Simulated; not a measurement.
# Amorphous SnO2 (72 atoms): a short ab initio trajectory, part 2 of 2

How do the atoms of amorphous SnO2 (72 atoms) move, and what local order do they keep?

Kohn-Sham DFT, PBE, PAW (set soft_2), plane waves.

The cell: 24 Sn and 48 O. The quench rate of 50 K/ps far exceeds what a furnace or splat quench reaches. The starting topology of bonds comes from the classical model. The Brillouin zone is sampled at Γ only, in a cell whose shortest periodic width is 10 Å.

So far. Step 2 (Dynamics at 400 K): Over the second half of 250 fs the temperature averages 444 K with swings of 33 K r.m.s. From first frame to last O has the largest mean square displacement, 0.064 Å² at the end; the farthest move is 0.49 Å. The count of bonds goes from 133 in the first frame to 135 in the last, by one set of cutoffs: 1 pairs passed out of them and 3 came within. The run spans 0.25 ps, too short for its means to be equilibrium values.

## (4) Single point at the last frame

The last frame is solved again with fuller output, to read the electronic structure of a thermally displaced geometry.

File input.yaml:

```yaml
crystal:
  lattice:
    - [9.85089, 0.0, 0.0]
    - [0.0, 9.85089, 0.0]
    - [0.0, 0.0, 9.85089]
  atoms:
    - { symbol: Sn, position: [0.72869, 0.67626, 0.34146] }
    - { symbol: Sn, position: [0.04408, 0.21771, 0.43104] }
    - { symbol: Sn, position: [0.51117, 0.19579, 0.09081] }
    - { symbol: Sn, position: [0.75895, 0.46583, 0.57625] }
    [... 62 atom lines left out ...]
    - { symbol: O, position: [0.02116, 0.0859, 0.59905] }
    - { symbol: O, position: [0.81016, 0.56602, 0.17494] }
    - { symbol: O, position: [0.64401, 0.78786, 0.49341] }
    - { symbol: O, position: [0.88231, 0.306, 0.5295] }
    - { symbol: O, position: [0.37085, 0.7403, 0.03533] }
    - { symbol: O, position: [0.18016, 0.38153, 0.38905] }
kpoints:
  mp_grid: { grid: [1, 1, 1] }
hamiltonian:
  xc: pbe
scf:
  occupations: { method: fixed }
output:
  forces: true
  stress: true
  populations: true
  dos:
    method: { smearing: { sigma: 0.08 } }
    de: 0.1
    projected: { site_lists: { O: [O], Sn: [Sn] } }
  eigenvalues: true
  write_density: true
  write_potential: true
  volumetric_format: npy
  elf: true
```

Launch:

```sh
$ dft run input.yaml --threads 4 --pin off --max-ram 8192MiB --backend cpu --events-out ev --progress --plain --runs-dir out
```

Numbers of over 12 decimals in the logs are rounded to 6 here.

What it wrote:

```text
[...]
Crystal: 72 atoms, lattice volume = 955.931 Å³
Basis set: ecut = 420 eV, 18805 PW (Γ), exchange–correlation on 144×144×144 points (8 copies of the dense FFT grid, shifted against one another)
Bands: 384, of which v1, the nominal top of the filled ones, is band 312 counted from 1 (311 counted from 0)
Symmetry: 1 space group operations
[...]
k-points: 1
[...]
SCF iter   1: F=—  HF=-171794.027017 eV  |F-HF|=—  |Δ(HF+E_count)|=         —  Δρ=5.15e-3  dr2=2.20e-1  ethr=1.77e-3  ⟨swp⟩=5.0  Hψ=1264  notcnv=0  defer=69
[...]
SCF iter  12: F=-171794.025982 eV  HF=-171794.025982 eV  |F-HF|=1.64e-8  |Δ(HF+E_count)|=   8.41e-8  Δρ=2.17e-6  dr2=4.29e-8  ethr=1.60e-11  ⟨swp⟩=19.0  Hψ=3228  notcnv=0
SCF 1 converged in 12 iterations: F = -171794.025982 eV  dr2 = 4.29e-8
[...]
SCF converged after 12 iterations
Free energy (F): -171794.025982 eV
[...]
Internal energy: -171794.025982 eV  (E = F + TS)
E sigma→0 (E₀):  -171794.025982 eV
Fermi energy:    8.144883 eV
[...]
--- Forces (eV/Å), atoms counted from 1 ---
  atom   1  Sn     0.45713544    -0.14018451    -1.39607767
  atom   2  Sn    -0.62383886    -0.18571887     0.61653681
  atom   3  Sn    -0.20597309     0.23367049    -0.59517805
  atom   4  Sn     1.67779199    -0.78843007     1.48006186
  atom   5  Sn     1.53552700     0.96734286     0.31715352
  atom   6  Sn    -0.04727194    -0.52711236     1.09460472
  atom   7  Sn     0.65735489     1.79802383     0.19905070
  atom   8  Sn    -0.67232041    -0.87541295    -0.67806346
  atom   9  Sn     0.03921861    -0.24414993     0.22522863
  atom  10  Sn     0.24691894     1.63143382     0.37296488
  atom  11  Sn    -0.53670957     0.08890462     0.55187272
  atom  12  Sn    -0.00704561     1.62484356    -0.41241601
  atom  13  Sn     0.30064210    -0.37254260    -0.10317785
  atom  14  Sn     0.60408198    -0.33109201    -0.04549275
[...]
atom  71  O      0.85184143    -0.55318106    -0.18427224
  atom  72  O      0.02024878    -0.51327527    -0.20064291
  max |Σ_I F_I| component: 4.74e-5 eV/Å
--- Stress (GPa, compression-positive) ---
        2.438833      -0.277647       2.287588
       -0.277647       2.830668      -0.594084
        2.287587      -0.594085       4.777525
  P = ⅓ Tr σ = 3.3490 GPa (33.490 kbar)
--- Band table (eV) ---
[...]
--- Löwdin populations: 72 sites ---
  site symbol       q [e]
     0     Sn     12.3162
     1     Sn     12.3304
     2     Sn     12.3186
[...]
71      O      6.7332
  spilling = 0.005166 (of n_electrons = 624.000000)
```

The job ended after 23 s (4 threads of Arm Neoverse V1, shared host; peak memory 1.3 GiB).

Read from the output:

- free energy: -171794.0260 eV
- free energy per atom: -2386.0281 eV/atom
- SCF cycles: 12
- pressure: 3.349 GPa
- r.m.s. force component: 0.746 eV/Å
- longest force: 2.92 eV/Å
- Fermi energy: 8.145 eV
- gap (highest filled to lowest empty level): 0.4394 eV
- spilling of the projection: 0.005166

Neighbours are counted within 2.58 Å (O-Sn), the cutoffs taken from the dynamics.

Length of the force by element and coordination:

```tsv
element	coordination	atoms	mean length of the force (eV/Å)	spread	least	most
O	all	48	1.01	0.438	0.209	1.98
O	2	10	0.813	0.306	0.209	1.19
O	3	37	1.09	0.438	0.316	1.98
O	4	1	0.253	0	0.253	0.253
Sn	all	24	1.43	0.724	0.231	2.92
Sn	5	9	1.62	0.624	0.672	2.92
Sn	6	15	1.31	0.754	0.231	2.70
```

Löwdin charges by element and coordination (they lack the spilled electrons, 0.045 e an atom on average):

```tsv
element	coordination	atoms	mean charge (e)	spread	least	most
O	all	48	-0.778	0.0203	-0.825	-0.732
O	2	10	-0.779	0.0233	-0.825	-0.742
O	3	37	-0.777	0.0188	-0.802	-0.732
O	4	1	-0.812	0	-0.812	-0.812
Sn	all	24	1.69	0.0363	1.58	1.74
Sn	5	9	1.69	0.0318	1.63	1.74
Sn	6	15	1.69	0.0388	1.58	1.73
```

Density of states as counts of states in windows of 1 eV (from the Fermi level), total and the larger projections:

```tsv
from (eV)	to (eV)	total	O p	Sn p	Sn s
-10	-9	0.0	0.0	0.0	0.0
-9	-8	1.4	0.8	0.0	0.5
-8	-7	19.8	11.1	0.7	7.0
-7	-6	14.4	8.2	0.7	4.4
-6	-5	17.7	11.5	2.2	2.8
-5	-4	32.1	24.0	6.0	0.8
-4	-3	42.1	33.6	6.0	0.7
-3	-2	43.0	37.6	3.4	0.4
-2	-1	61.9	58.2	1.5	0.4
-1	0	52.2	50.1	0.7	0.3
0	1	5.5	4.0	0.1	0.9
1	2	0.0	0.0	0.0	0.0
2	3	4.0	1.6	0.5	1.5
3	4	18.4	7.0	2.0	7.5
4	5	15.7	5.8	1.8	6.6
```

The curve was stored every 0.100 eV, coarse against its broadening of 0.08 eV, so these counts are rough.

With fixed occupations the program's Fermi level is the highest filled level.

Between -22 and -10 eV lie 336 more states.

The levels nearest the highest filled one (over half full), pooled over k-points and spins:

```tsv
level less the highest filled one (eV)	occupation
-0.231	2
-0.149	2
-0.0836	2
-0.0607	2
-0.0164	2
0	2
0.439	0
2.56	0
2.69	0
3.09	0
3.13	0
3.22	0
```

Electrostatic potential energy in the bc plane at fractional x = 0.365, with atoms of Sn and O within 0.2 Å of it. With pseudopotentials it is smooth inside the atoms' cores, unlike the true potential.

Values in eV, 13 rows by 16 columns, each cell a mean:
```
  8  14  15  15  15  15  -2 -23   0  10  11   5   2   5   9  11
 15  16  16  16  15  14   0 -18   4  13  13  10   6   2   8  13
 15  16  16  16  14  12  10   9  11  13   0 -22  -2  10  12  14
 14  15  15  15  14   0   0  10  11  12   0 -20   1  13  14  14
 12  13  14  14  10 -24 -22  11  13  12   8   4   7  11   8  11
 11  12  12   9   2  -5   2  13  14  11   6   1   5   6 -21  -5
 12  13  11   0   3  10  -5   9   4 -25 -11   8   9  12   8  10
 14  14  12   1   1   7  -5   9   8 -13  -2   8  10  13  14  14
 14  14  12   7   4   2   7  13  14  13   9   8  11   1  -7  12
 11  11 -14 -25   6  13  14  14  11  12  12  11  12   3  -5  10
  8   9  -2  -8  11  14  14  12  -5   6  12  13  11   9   8   9
 -6   8  10  10  12  13  13  10   2   2   8   1   0   8   8   3
-29   1  12  11  12  14  13   9   2   1   5 -25 -25   7  11 -13
```
Columns run along b (9.9 Å; values clipped at the 3rd and 97th percentile), rows up along c (9.9 Å). Atoms in or near the plane, at fractional coordinates: Sn at (0.32, 0.46), O at (0.01, 0.04), O at (0.36, 0.65), O at (0.19, 0.24), O at (0.45, 0.92), O at (0.71, 0.76), O at (0.59, 0.46), O at (0.74, 0.04).

ELF in the bc plane at fractional x = 0.365, with atoms of Sn and O within 0.2 Å of it. It is the smooth field of the valence electrons, not physical close to the nuclei.

Ten even steps from '_' (0.00) to '@' (0.85), each cell a mean:
```
@@@@##::____..____..**@@@@@@%%++....--##%%@@##--....**@@
**++::____..::..__::%%@@##**@@##::____::----::::....::==
________..----..__..**@@%%%%@@**..__..........::....____
__________::::..____--**%%%%**--__::**####++--::....____
______________________..::--::....**@@@@%%@@**--..______
________________::----::....____::##@@**++%%%%--________
____________..==##%%%%##++::____::**%%%%%%@@**..________
____________--##@@@@##%%%%++..____::++####**::__..----..
::__________::**@@%%**%%@@++________..::::::..::**%%%%**
==..________..--**%%%%@@##::__..::::....::..::++%%@@@@%%
==..________..::::--====--__::**%%##++::....::##@@@@@@%%
::____......::::....::::....**@@@@@@%%==::..::++%%@@@@##
____....::..::..____..::..::%%@@****%%**::____..--====::
______......::..____..::..::##@@%%%%%%++::______..______
____________..::::::::::..__--**%%%%**--....::++****++::
______..--====::::::::..______..::::::......==%%@@@@@@++
..__::**%%@@@@##--..______::::::..______..::**@@@@@@%%++
__..==%%@@**%%@@**..____--**%%##++::______..++%%@@@@##--
....--##%%**%%@@**..__..++%%@@@@##==..______::++****--..
......==##%%@@%%==____..==%%@@@@##==______......::::....
++==::..--++++==..______::++##**++::__--++++--......::==
%%%%**::........________..::::::::..--%%@@@@%%==..::**%%
**%%%%++..____________..............**@@##**@@++..--%%%%
%%@@@@++..__________--++****--::..::**@@####@@++..::%%@@
```
Columns run along b (9.9 Å), rows up along c (9.9 Å). Atoms in or near the plane, at fractional coordinates: Sn at (0.32, 0.46), O at (0.01, 0.04), O at (0.36, 0.65), O at (0.19, 0.24), O at (0.45, 0.92), O at (0.71, 0.76), O at (0.59, 0.46), O at (0.74, 0.04).

Mean Löwdin charges: O -0.78, Sn +1.69 e (they miss 0.52 % of the electrons, so they add up to more than the cell's charge). The largest share in the top eV of filled states is O p (97 % of the projected weight), and in the lowest eV of empty states Sn s (45 % of the projected weight).

A closer look about O58, which has 2 bonded neighbours where the commonest count for O is 3: 10 atoms, nearest first, numbered in the order of the input, with positions taken from that point.

```tsv
atom	x	y	z	distance (Å)	bonds	Löwdin charge (e)	Fx	Fy	Fz (eV/Å)
O58	0.00	0.00	0.00	0.00	2	-0.79	0.54	-0.45	0.87
Sn18	0.10	0.11	-1.96	1.97	5	1.74	-0.13	-1.30	1.69
Sn15	0.56	-1.58	1.14	2.03	5	1.72	-0.03	2.45	-1.59
O67	-1.72	1.05	-1.78	2.69	3	-0.78	-0.34	1.03	-1.48
O54	-0.87	-2.81	0.54	2.99	3	-0.79	-0.43	-1.16	-0.05
O45	-0.60	-1.00	2.78	3.01	3	-0.78	-0.91	-0.47	0.69
O36	2.09	-0.68	-2.12	3.05	3	-0.77	-0.14	0.45	-0.18
O27	1.81	0.31	2.54	3.13	3	-0.73	0.11	0.19	0.97
O43	1.67	-2.67	-0.18	3.15	2	-0.83	0.64	-0.77	-0.30
O49	-0.58	-1.64	-2.63	3.16	3	-0.79	-0.64	-0.36	-0.06
```

The column of bonds counts only the pairs O-Sn within 2.58 Å; other neighbours, such as metal atoms beside each other in a compound, aren't counted, and periodic images can show an atom twice.

## (5) Outcome

```json
{
 "mean temperature, second half": "444.5 K",
 "temperature swing, second half": "32.82 K",
 "free energy per atom": "-2386.0281 eV/atom",
 "pressure": "3.349 GPa",
 "r.m.s. force component": "0.746 eV/Å",
 "gap (highest filled to lowest empty level)": "0.4394 eV",
 "wall time of the 2 DFT runs": "39 min"
}
```

In words: Over the second half of 250 fs the temperature averages 444 K with swings of 33 K r.m.s. The count of bonds goes from 133 in the first frame to 135 in the last, by one set of cutoffs: 1 pairs passed out of them and 3 came within. The run spans 0.25 ps, too short for its means to be equilibrium values. Counting bonds as in the table, 77 % of O atoms have 3 and 62 % of Sn atoms have 6 bonded neighbours. Between filled and empty levels lie 0.439 eV (at Γ alone); a semilocal functional tends to put such gaps too low. In a disordered cell it changes from sample to sample, and tail or defect levels can set it.

**Limits.** The starting topology of bonds comes from the classical model; in DFT 1 of its 133 bonded pairs passed out of the cutoffs and 3 came within them. The pressure of 3.3 GPa is that of one thermal frame at a volume set beforehand, without the kinetic term.

[Logs are printed without paths, hosts, clocks, repeated set-up lines and the standing remarks that a program may print on its own settings, such as how far it seeks lower states.]

[Hosts, paths, dates, database ids (printed as entryN), source tags and the programs' standing remarks are cut or masked in the printed files.]
